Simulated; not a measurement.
# What BaCS3 (built on the sites of a database entry of BaCO3) distorts into, part 2 of 2

Wanted: the energy along a soft mode of BaCS3 (built on the sites of a database entry of BaCO3) and the structure at the end.

DFT PBEsol, scalar-relativistic, plane waves, PAW.

So far, highest frequency on the path or at a solved wavevector (cm⁻¹): step 2 (response at finite wavevector) 943. Also lowest frequency on the path (cm⁻¹): step 2 -54.9.

The structure was built from a prototype and need not be the compound's stable phase.

**5. Energy along the mode, all amplitudes (two of the runs are shown above)**

An imaginary frequency means negative curvature, so the energy should fall and then rise again as anharmonic terms take over.

Numbers from this step:

| Quantity | Value |
| --- | --- |
| depth at the lowest point sampled | 4.37 meV/atom |
| largest atomic shift at that point | 0.32 Å |

The energy from the parent by largest atomic shift:

| largest atomic shift (Å) | energy from the parent (meV/atom) |
| --- | --- |
| 0.000 | 0 |
| 0.040 | -0.152 |
| 0.080 | -0.591 |
| 0.140 | -1.67 |
| 0.220 | -3.40 |
| 0.320 | -4.37 |
| 0.450 | 1.31 |
| 0.600 | 29.1 |

Displacement at unit largest shift by atom:

```csv
atom,x (Å),y (Å),z (Å),size
Ba1,-0.32,0.21,0.00,0.39
Ba2,0.32,-0.21,0.00,0.39
C3,0.49,-0.32,0.00,0.59
C4,-0.49,0.32,0.00,0.59
S5,0.48,-0.28,-0.36,0.66
S6,-0.48,0.28,0.36,0.66
S7,0.51,-0.33,0.80,1.00
S8,-0.51,0.33,-0.80,1.00
S9,0.45,-0.33,-0.43,0.71
S10,-0.45,0.33,0.43,0.71
```

The lowest of the steps tried is at 0.32 Å, 4.37 meV/atom below the parent; the bottom of the well need not coincide with a step.

**6. Relaxation from the frozen mode**

Starting from the lowest point found, all atoms and the cell are let go, so that strain and other modes of the same symmetry can join in.

Input file input.yaml:

```yaml
crystal:
  lattice:
    - [6.4782006351, 0.0, 0.0]
    - [3.2391003176, 5.6102863208, 0.0]
    - [0.0, 3.7401908806, 6.0941768097]
  atoms:
    - { symbol: Ba, position: [0.0308337361, 0.9062988393, 0.1585731216] }
    - { symbol: Ba, position: [0.5748816783, 0.882270332, 0.6585731216] }
    - { symbol: C, position: [0.2592323578, 0.5303131555, 0.6770890132] }
    - { symbol: C, position: [0.6921603176, 0.5669014936, 0.1770890132] }
    - { symbol: S, position: [0.0944492015, 0.4007737826, 0.6464584125] }
    - { symbol: S, position: [0.5442044013, 0.4069869302, 0.1844344775] }
    - { symbol: S, position: [0.5752333625, 0.3573804793, 0.7072250346] }
    - { symbol: S, position: [-0.0216476781, 0.4503802335, 0.1236678554] }
    - { symbol: S, position: [0.0933620508, 0.8577122604, 0.6426558879] }
    - { symbol: S, position: [0.5452915519, 0.8649805341, 0.1882370021] }
kpoints:
  mp_grid: { grid: [6, 6, 6] }
hamiltonian:
  xc: pbesol
scf:
  occupations: { method: fixed }
output:
  forces: true
  stress: true
  eigenvalues: true
relax:
  adjacent_minimum: "off"
  f_tol: 0.002
  max_steps: 120
  cell: { stress_tol: 0.03 }
```

Command:

```sh
> dft run input.yaml --threads 8 --pin off --max-ram 14336MiB --backend cpu --events-out ev --progress --plain --runs-dir out
```

Numbers of over 12 decimals in the logs are rounded to 6 here.

What it wrote:

```text
[...]
Crystal: 10 atoms, lattice volume = 221.490 Å³
Basis set: ecut = 420 eV, 4323 PW (Γ), exchange–correlation on 90×90×96 points (8 copies of the dense FFT grid, shifted against one another)
Bands: 42, of which v1, the nominal top of the filled ones, is band 32 counted from 1 (31 counted from 0)
Symmetry: 1 space group operations
[...]
k-points: 112 of 216 (time reversal used)
[...]
SCF iter   1: F=—  HF=-17535.555121 eV  |F-HF|=—  |Δ(HF+E_count)|=         —  Δρ=4.99e-3  dr2=7.89e-2  ethr=1.77e-3  ⟨swp⟩=4.6  Hψ=18556  notcnv=0  defer=880
[...]
SCF iter   8: F=-17535.533544 eV  HF=-17535.533544 eV  |F-HF|=1.60e-9  |Δ(HF+E_count)|=   1.24e-8  Δρ=1.76e-6  dr2=9.80e-9  ethr=1.56e-10  ⟨swp⟩=4.9  Hψ=16099  notcnv=0
SCF 1 converged in 8 iterations: F = -17535.533544 eV  dr2 = 9.80e-9
[...]
relax step   1: F+E_penalty+E_count = -17535.53354377 eV  Δ(F+E_penalty+E_count) = +0.000e0 eV  max|allowed force component| = 3.603e-1 eV/Å  Δτ_max = 0.0000 Å  P = -0.318 GPa  Ω = 221.490 Å³  (8 SCF iters, dr2 threshold 1.00e-7 eV, accepted)
Crystal: 10 atoms, lattice volume = 225.347 Å³
Basis set: ecut = 420 eV, 4393 PW (Γ), exchange–correlation on 90×90×96 points (8 copies of the dense FFT grid, shifted against one another)
[...]
iter 1 solved again at ethr=4.41e-4 eV; its pass at ethr=3.10e-3 eV (dr2=2.82e-1 eV) is discarded
[...]
SCF iter   7: F=-17535.565224 eV  HF=-17535.565224 eV  |F-HF|=1.28e-7  |Δ(HF+E_count)|=   3.11e-7  Δρ=1.20e-5  dr2=4.22e-7  ethr=1.56e-9  ⟨swp⟩=15.5  Hψ=33427  notcnv=0
SCF 2 converged in 7 iterations: F = -17535.565224 eV  dr2 = 4.22e-7
relax step   2: F+E_penalty+E_count = -17535.56522375 eV  Δ(F+E_penalty+E_count) = -3.168e-2 eV  max|allowed force component| = 3.447e-1 eV/Å  Δτ_max = 0.1450 Å  P = -0.442 GPa  Ω = 225.347 Å³  energy of the carried Pulay correction = -1.222e-3 eV  (7 SCF iters, dr2 threshold 1.00e-6 eV, accepted)
Crystal: 10 atoms, lattice volume = 226.465 Å³
Basis set: ecut = 420 eV, 4413 PW (Γ), exchange–correlation on 90×90×96 points (8 copies of the dense FFT grid, shifted against one another)
[...]
SCF iter   7: F=-17535.499520 eV  HF=-17535.499520 eV  |F-HF|=7.33e-8  |Δ(HF+E_count)|=   2.02e-7  Δρ=6.87e-6  dr2=1.80e-7  ethr=1.56e-9  ⟨swp⟩=15.0  Hψ=31367  notcnv=0
SCF 3 converged in 7 iterations: F = -17535.499520 eV  dr2 = 1.80e-7
relax step   3: F+E_penalty+E_count = -17535.49951995 eV  Δ(F+E_penalty+E_count) = +6.570e-2 eV  max|allowed force component| = 1.063e0 eV/Å  Δτ_max = 0.1040 Å  P = -0.469 GPa  Ω = 226.465 Å³  energy of the carried Pulay correction = -1.572e-3 eV  (7 SCF iters, dr2 threshold 1.00e-6 eV, rejected (line search))
[... from here on, the SCF cycles and remarks between the steps are left out ...]
relax step   4: F+E_penalty+E_count = -17535.58630969 eV  Δ(F+E_penalty+E_count) = -2.109e-2 eV  max|allowed force component| = 2.394e-1 eV/Å  Δτ_max = 0.0515 Å  P = -0.289 GPa  Ω = 225.345 Å³  energy of the carried Pulay correction = -1.221e-3 eV  (11 SCF iters, accepted)
relax step   5: F+E_penalty+E_count = -17535.60637401 eV  Δ(F+E_penalty+E_count) = -2.006e-2 eV  max|allowed force component| = 1.191e-1 eV/Å  Δτ_max = 0.1000 Å  P = -0.007 GPa  Ω = 226.626 Å³  energy of the carried Pulay correction = -1.622e-3 eV  (7 SCF iters, dr2 threshold 1.00e-6 eV, accepted)
relax step   6: F+E_penalty+E_count = -17535.60889270 eV  Δ(F+E_penalty+E_count) = -2.519e-3 eV  max|allowed force component| = 7.208e-2 eV/Å  Δτ_max = 0.0250 Å  P = +0.035 GPa  Ω = 226.369 Å³  energy of the carried Pulay correction = -1.542e-3 eV  (6 SCF iters, dr2 threshold 8.87e-7 eV, accepted)
relax step   7: F+E_penalty+E_count = -17535.62397248 eV  Δ(F+E_penalty+E_count) = -1.508e-2 eV  max|allowed force component| = 4.257e-2 eV/Å  Δτ_max = 0.1441 Å  P = -0.039 GPa  Ω = 226.180 Å³  energy of the carried Pulay correction = -1.483e-3 eV  (7 SCF iters, dr2 threshold 3.25e-7 eV, accepted)
relax step   8: F+E_penalty+E_count = -17535.62618215 eV  Δ(F+E_penalty+E_count) = -2.210e-3 eV  max|allowed force component| = 1.129e-1 eV/Å  Δτ_max = 0.0435 Å  P = -0.065 GPa  Ω = 225.177 Å³  energy of the carried Pulay correction = -1.169e-3 eV  (7 SCF iters, dr2 threshold 1.13e-7 eV, accepted)
relax step   9: F+E_penalty+E_count = -17535.63395664 eV  Δ(F+E_penalty+E_count) = -7.774e-3 eV  max|allowed force component| = 2.255e-2 eV/Å  Δτ_max = 0.0689 Å  P = -0.039 GPa  Ω = 225.266 Å³  energy of the carried Pulay correction = -1.196e-3 eV  (6 SCF iters, dr2 threshold 7.96e-7 eV, accepted)
relax step  10: F+E_penalty+E_count = -17535.63494214 eV  Δ(F+E_penalty+E_count) = -9.855e-4 eV  max|allowed force component| = 6.634e-3 eV/Å  Δτ_max = 0.0174 Å  P = -0.009 GPa  Ω = 224.911 Å³  energy of the carried Pulay correction = -1.085e-3 eV  (7 SCF iters, dr2 threshold 3.18e-8 eV, accepted)
relax step  11: F+E_penalty+E_count = -17535.63468269 eV  Δ(F+E_penalty+E_count) = +2.595e-4 eV  max|allowed force component| = 5.003e-2 eV/Å  Δτ_max = 0.0124 Å  P = -0.004 GPa  Ω = 224.670 Å³  energy of the carried Pulay correction = -1.009e-3 eV  (7 SCF iters, dr2 threshold 2.75e-9 eV, rejected (line search))
relax step  12: F+E_penalty+E_count = -17535.63503238 eV  Δ(F+E_penalty+E_count) = -9.023e-5 eV  max|allowed force component| = 1.627e-3 eV/Å  Δτ_max = 0.0062 Å  P = -0.003 GPa  Ω = 224.807 Å³  energy of the carried Pulay correction = -1.052e-3 eV  (9 SCF iters, accepted)
relax step  13: F+E_penalty+E_count = -17535.63504854 eV  Δ(F+E_penalty+E_count) = -1.616e-5 eV  max|allowed force component| = 6.293e-3 eV/Å  Δτ_max = 0.0030 Å  P = -0.000 GPa  Ω = 224.759 Å³  energy of the carried Pulay correction = -1.037e-3 eV  (8 SCF iters, accepted)
relax step  14: F+E_penalty+E_count = -17535.63504932 eV  Δ(F+E_penalty+E_count) = -7.832e-7 eV  max|allowed force component| = 3.583e-4 eV/Å  Δτ_max = 0.0011 Å  P = -0.000 GPa  Ω = 224.774 Å³  energy of the carried Pulay correction = -1.042e-3 eV  (5 SCF iters, dr2 threshold 2.48e-9 eV, accepted)
relax step  15: F+E_penalty+E_count = -17535.64034527 eV  Δ(F+E_penalty+E_count) = -5.296e-3 eV  max|allowed force component| = 5.343e-4 eV/Å  Δτ_max = 0.0000 Å  P = +0.029 GPa  Ω = 224.774 Å³  stress off target by 9.04e-2 GPa  SCF on the basis re-selected at this cell (its energy is not comparable with the rows above)  (6 SCF iters)
relax step  16: F+E_penalty+E_count = -17535.64058455 eV  Δ(F+E_penalty+E_count) = -2.393e-4 eV  max|allowed force component| = 5.483e-3 eV/Å  Δτ_max = 0.0059 Å  P = +0.016 GPa  Ω = 224.894 Å³  energy of the carried Pulay correction = -3.714e-5 eV  (6 SCF iters, dr2 threshold 2.04e-8 eV, accepted)
relax step  17: F+E_penalty+E_count = -17535.64058648 eV  Δ(F+E_penalty+E_count) = -1.931e-6 eV  max|allowed force component| = 5.435e-3 eV/Å  Δτ_max = 0.0021 Å  P = +0.001 GPa  Ω = 224.973 Å³  energy of the carried Pulay correction = -6.145e-5 eV  (6 SCF iters, dr2 threshold 1.88e-9 eV, accepted)
relax step  18: F+E_penalty+E_count = -17535.64058436 eV  Δ(F+E_penalty+E_count) = +2.125e-6 eV  max|allowed force component| = 8.391e-4 eV/Å  Δτ_max = 0.0007 Å  P = +0.002 GPa  Ω = 224.988 Å³  energy of the carried Pulay correction = -6.615e-5 eV  (5 SCF iters, dr2 threshold 1.85e-9 eV, accepted)
[...]
SCF iter   1: F=—  HF=-17535.640760 eV  |F-HF|=—  |Δ(HF+E_count)|=         —  Δρ=7.84e-6  dr2=1.75e-8  ethr=8.65e-7  ⟨swp⟩=3.0  Hψ=29523  notcnv=0  defer=896
eigensolver tolerance schedule: the retry pair's looser diagonalisation over-reported the residual by 31625.95 of it (diagonalisation noise at an unbounded share of the residual, at the tolerance the schedule requests for it); recorded, not acted on — ethr = c·dr2/N_el stays at c = 1.0e-1
[...]
SCF iter   2: F=—  HF=-17535.640678 eV  |F-HF|=—  |Δ(HF+E_count)|=   8.26e-5  Δρ=4.15e-6  dr2=4.85e-9  ethr=2.73e-11  ⟨swp⟩=3.8  Hψ=11765  notcnv=0  defer=893
[...]
SCF iter   5: F=-17535.640678 eV  HF=-17535.640678 eV  |F-HF|=3.64e-12  |Δ(HF+E_count)|=  7.28e-12  Δρ=6.18e-8  dr2=1.08e-11  ethr=1.00e-12  ⟨swp⟩=15.5  Hψ=29569  notcnv=0
SCF 19 converged in 5 iterations: F = -17535.640678 eV  dr2 = 1.08e-11
relax step  19: F+E_penalty+E_count = -17535.64067789 eV  Δ(F+E_penalty+E_count) = -9.354e-5 eV  max|allowed force component| = 8.351e-4 eV/Å  Δτ_max = 0.0000 Å  P = +0.002 GPa  Ω = 224.988 Å³  stress off target by 5.08e-3 GPa  SCF on the basis re-selected at this cell (its energy is not comparable with the rows above)  (5 SCF iters)
[...]
SCF converged after 5 iterations
Free energy (F): -17535.640678 eV
[...]
Internal energy: -17535.640678 eV  (E = F + TS)
E sigma→0 (E₀):  -17535.640678 eV
Fermi energy:    6.141801 eV
[...]
--- Forces (eV/Å), atoms counted from 1 ---
  atom   1  Ba    -0.00008979     0.00041636    -0.00045698
  atom   2  Ba     0.00032036    -0.00028966    -0.00046712
  atom   3  C     -0.00015073    -0.00004319     0.00083516
  atom   4  C     -0.00012720    -0.00010506     0.00083373
  atom   5  S     -0.00038727     0.00000394    -0.00022623
  atom   6  S     -0.00017596    -0.00034126    -0.00025578
  atom   7  S      0.00035545    -0.00013469     0.00002430
  atom   8  S      0.00027710    -0.00029166    -0.00013602
  atom   9  S     -0.00011839     0.00041137    -0.00014935
  atom  10  S      0.00009602     0.00037379    -0.00000075
  max |Σ_I F_I| component: 9.65e-7 eV/Å
--- Stress (GPa, compression-positive) ---
        0.001530       0.000031       0.002374
        0.000031       0.001583       0.001329
        0.002374       0.001329       0.002972
  P = ⅓ Tr σ = 0.0020 GPa (0.020 kbar)
--- Band table (eV; the first three rows and the last of 112) ---
  k-point 0: bands = [... 28 lower, 5.3747, 5.7782, 5.8494, 6.1418, 7.5061, 8.4026, 9.0113, 9.1128, ... 6 higher]
  k-point 1: bands = [... 28 lower, 5.3346, 5.6596, 5.8824, 6.1341, 7.5816, 8.1918, 9.0664, 9.0914, ... 6 higher]
  k-point 2: bands = [... 28 lower, 5.2447, 5.4169, 5.9528, 6.0958, 7.7076, 7.9019, 9.0460, 9.1660, ... 6 higher]
  k-point 111: bands = [... 28 lower, 4.9259, 5.1948, 5.2356, 5.9038, 8.0601, 8.4829, 9.8379, 9.9041, ... 6 higher]
--- Relaxed structure (17 steps of the walk, 15 accepted, 2 SCFs on fresh bases) ---
  F+E_penalty+E_count = -17535.64067789 eV   max|allowed force component| = 8.351e-4 eV/Å   (the final SCF, on the basis selected at the relaxed cell)
  cell:  # Å, volume = 224.9882 Å³
    - [6.428288, -0.029780, 0.360258]
    - [3.188354, 5.581950, 0.360262]
    - [0.321709, 3.926897, 6.399089]
  atoms:
    - { symbol: Ba, position: [0.013627, 0.937291, 0.157076] }
    - { symbol: Ba, position: [0.594367, 0.856553, 0.657076] }
    - { symbol: C, position: [0.273782, 0.501200, 0.675809] }
    - { symbol: C, position: [0.677008, 0.597970, 0.175811] }
    - { symbol: S, position: [0.111554, 0.361992, 0.657863] }
    - { symbol: S, position: [0.519856, 0.453685, 0.157868] }
    - { symbol: S, position: [0.585838, 0.315477, 0.725442] }
    - { symbol: S, position: [-0.040294, 0.495537, 0.115808] }
    - { symbol: S, position: [0.111346, 0.843899, 0.615808] }
    - { symbol: S, position: [0.540918, 0.860394, 0.225443] }
```

Elapsed: 8.5 min, on 8 threads of Arm Neoverse N1, shared host; peak memory 1.4 GiB.

Step by step:

| step | energy less that of the first step (eV) | largest force component (eV/Å) | pressure (GPa) | volume (Å³) |
| --- | --- | --- | --- | --- |
| 1 | 0.0000 | 0.3603 | -0.32 | 221.49 |
| 2 | -0.0317 | 0.3447 | -0.44 | 225.35 |
| 3 | 0.0340 | 1.0631 | -0.47 | 226.46 |
| 4 | -0.0528 | 0.2394 | -0.29 | 225.35 |
| 5 | -0.0728 | 0.1191 | -0.01 | 226.63 |
| 6 | -0.0753 | 0.0721 | 0.04 | 226.37 |
| 7 | -0.0904 | 0.0426 | -0.04 | 226.18 |
| 8 | -0.0926 | 0.1129 | -0.06 | 225.18 |
| 9 | -0.1004 | 0.0225 | -0.04 | 225.27 |
| 10 | -0.1014 | 0.0066 | -0.01 | 224.91 |
| 11 | -0.1011 | 0.0500 | 0.00 | 224.67 |
| 12 | -0.1015 | 0.0016 | 0.00 | 224.81 |
| 13 | -0.1015 | 0.0063 | 0.00 | 224.76 |
| 14 | -0.1015 | 0.0004 | 0.00 | 224.77 |
| 15* | -0.1068 | 0.0005 | 0.03 | 224.77 |
| 16 | -0.1070 | 0.0055 | 0.02 | 224.89 |
| 17 | -0.1070 | 0.0054 | 0.00 | 224.97 |
| 18 | -0.1070 | 0.0008 | 0.00 | 224.99 |
| 19* | -0.1071 | 0.0008 | 0.00 | 224.99 |

Relaxation steps marked * repeat the geometry before them on a plane-wave basis chosen anew for their cell, so energy and pressure can jump there. Relaxation steps 3, 11 were tried and not accepted.

| cell as run | before | after | change |
| --- | --- | --- | --- |
| a (Å) | 6.478 | 6.438 | -0.6 % |
| b (Å) | 6.478 | 6.438 | -0.6 % |
| c (Å) | 7.150 | 7.515 | +5.1 % |
| α (°) | 63.06 | 58.54 | -7.2 % |
| β (°) | 90.00 | 84.95 | -5.6 % |
| γ (°) | 60.00 | 60.43 | +0.7 % |
| volume (Å³/atom) | 22.15 | 22.50 | +1.6 % |

The atoms that moved most (Å, as changes of fractional coordinates times the final cell):

| atom | dx | dy | dz | length |
| --- | --- | --- | --- | --- |
| S10 | -0.031 | 0.121 | 0.235 | 0.266 |
| S9 | 0.063 | -0.183 | -0.170 | 0.258 |
| S8 | 0.022 | 0.222 | -0.041 | 0.226 |
| S6 | -0.016 | 0.157 | -0.162 | 0.226 |
| S7 | -0.060 | -0.163 | 0.105 | 0.203 |
| S5 | -0.010 | -0.172 | 0.065 | 0.184 |
| C4 | 0.001 | 0.169 | -0.002 | 0.169 |
| C3 | 0.000 | -0.168 | -0.013 | 0.169 |

The relaxed structure:

```cif
data_structure
_symmetry_space_group_name_H-M 'P 1'
_symmetry_Int_Tables_number 1
_cell_length_a 6.4384
_cell_length_b 6.4384
_cell_length_c 7.5148
_cell_angle_alpha 58.541
_cell_angle_beta 84.953
_cell_angle_gamma 60.426
_cell_volume 224.99
loop_
_atom_site_label
_atom_site_type_symbol
_atom_site_fract_x
_atom_site_fract_y
_atom_site_fract_z
_atom_site_occupancy
Ba1 Ba 0.01363 0.93729 0.15708 1
Ba2 Ba 0.59437 0.85655 0.65708 1
C3 C 0.27378 0.50120 0.67581 1
C4 C 0.67701 0.59797 0.17581 1
S5 S 0.11155 0.36199 0.65786 1
S6 S 0.51986 0.45369 0.15787 1
S7 S 0.58584 0.31548 0.72544 1
S8 S 0.95971 0.49554 0.11581 1
S9 S 0.11135 0.84390 0.61581 1
S10 S 0.54092 0.86039 0.22544 1
```

Numbers from this step:

```
pressure          : 0.002028 GPa
gap on the k-mesh : 1.364 eV
volume per atom   : 22.50 Å³
```

The distorted start has space group P1; the relaxation ends in Cc.

**7. The phases reached**

The phases reached along the modes that were followed are set side by side.

Energies are those of the first relaxation, on the mesh of the frozen mode; space group, volume and gap are those of the last relaxation. Phases, by row:

```csv
mode frozen in,space group,energy from parent (meV/atom),volume (Å³/atom),gap on mesh (eV),lowest zone-centre optical mode (cm⁻¹),largest shift (Å)
parent,R3m,0,22.15,0.691,–,–
"q = (-0.5, -0.5, -0.5), 55i cm⁻¹",Cm,-12.49,22.85,1.303,–,0.474
"q = (-0.5, -0.5, -0.5), 55i cm⁻¹",Cc,-15.08,22.5,1.365,–,0.47
"q = (-0.5, -0.5, -0.5), 55i cm⁻¹",Cc,-15.08,22.5,1.364,–,0.47
```

**8. Outcome**

- unstable mode of the parent: q = (-0.5, -0.5, -0.5), 55i cm⁻¹
- depth at the lowest point sampled: 4.37 meV/atom
- largest atomic shift at that point: 0.32 Å
- space group reached (within 0.01 Å): Cc
- energy gained over the parent (first relaxation, on the mesh of the frozen mode): 15.1 meV/atom
- volume per atom, phase reached: 22.5 Å³
- gap on the k-mesh, phase reached: 1.36 eV

Along this mode the structure falls into Cc, 15.1 meV/atom below the parent. At the parent's cell the well is 4.37 meV/atom deep on the steps tried, with its lowest point at a shift of 0.32 Å. Relaxing atoms and cell changes the gain by +10.71 meV/atom against the lowest step (energies at zero smearing). Most of the total comes from this relaxation. The modes of the phase reached were not computed on this path. Of the 3 patterns followed to their end from this parent, this one reaches the lowest energy. Each path keeps the symmetry of its pattern, so a lower phase may lie along a pattern not tried. The program warns that the interpolation holds no quadrupole term, so branches close to Γ can be off in this crystal. Spin-orbit coupling is left out, which can matter for the heavy elements here. The starting cell was built on a prototype and not taken from a measurement, so the phase need not exist.

[Logs are printed without paths, hosts, clocks, repeated set-up lines and the standing remarks that a program may print on its own settings, such as how far it seeks lower states.]

[Hosts, paths, dates, database ids (printed as entryN), source tags and the programs' standing remarks are cut or masked in the printed files.]
